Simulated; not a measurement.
# Calculated records

```
! title: 1T-HgClI monolayer in a perpendicular field
! method: plane-wave DFT, PBE-D3(BJ), built-in PAW (and 4 further levels or steps)
! program: unnamed code
! settings of one run: cutoff 420 eV, 18×18×1 k-mesh, smearing width 0.02585 eV, 1 layers, stack 1T-HgClI monolayer
! cost: 13 runs, 2.7 min in all on 4 threads of Intel Xeon 6975P-C (Granite Rapids), shared host (the runs of this entry)
! notes: The program’s warnings: xc potential rough in thin density. Semilocal functionals give gaps that are too small, and excitons are not included. The field series itself is without spin-orbit coupling.
! gap without field: 1.59 eV
! ionisation energy, upper face: 6.73 eV
! electron affinity, upper face: 5.14 eV
! step between the vacuum levels: 0.797 eV
! equivalent conductor thickness, atoms held: 4.86 Å
! equivalent conductor thickness, atoms relaxed: 5.19 Å
! largest split over 2k that stays linear in k at 0.3 V/Å: 0.560 eV Å
CELL_PARAMETERS angstrom
4.13465 0.00000 0.00000
-2.06733 3.58071 0.00000
0.00000 0.00000 21.20290
ATOMIC_POSITIONS crystal
I 0.66667 0.33333 0.42447
Hg 0.00000 0.00000 0.50959
Cl 0.33333 0.66667 0.57553
```

[Logs are printed without paths, hosts, clocks, repeated set-up lines and the standing remarks that a program may print on its own settings, such as how far it seeks lower states.]

[Hosts, paths, dates, database ids (printed as entryN), source tags and the programs' standing remarks are cut or masked in the printed files.]

[Maps of the electrostatic potential energy from the program leave out the sawtooth potential of an applied field or a dipole correction, so their vacuum need not be flat; planar profiles and work functions include it.]
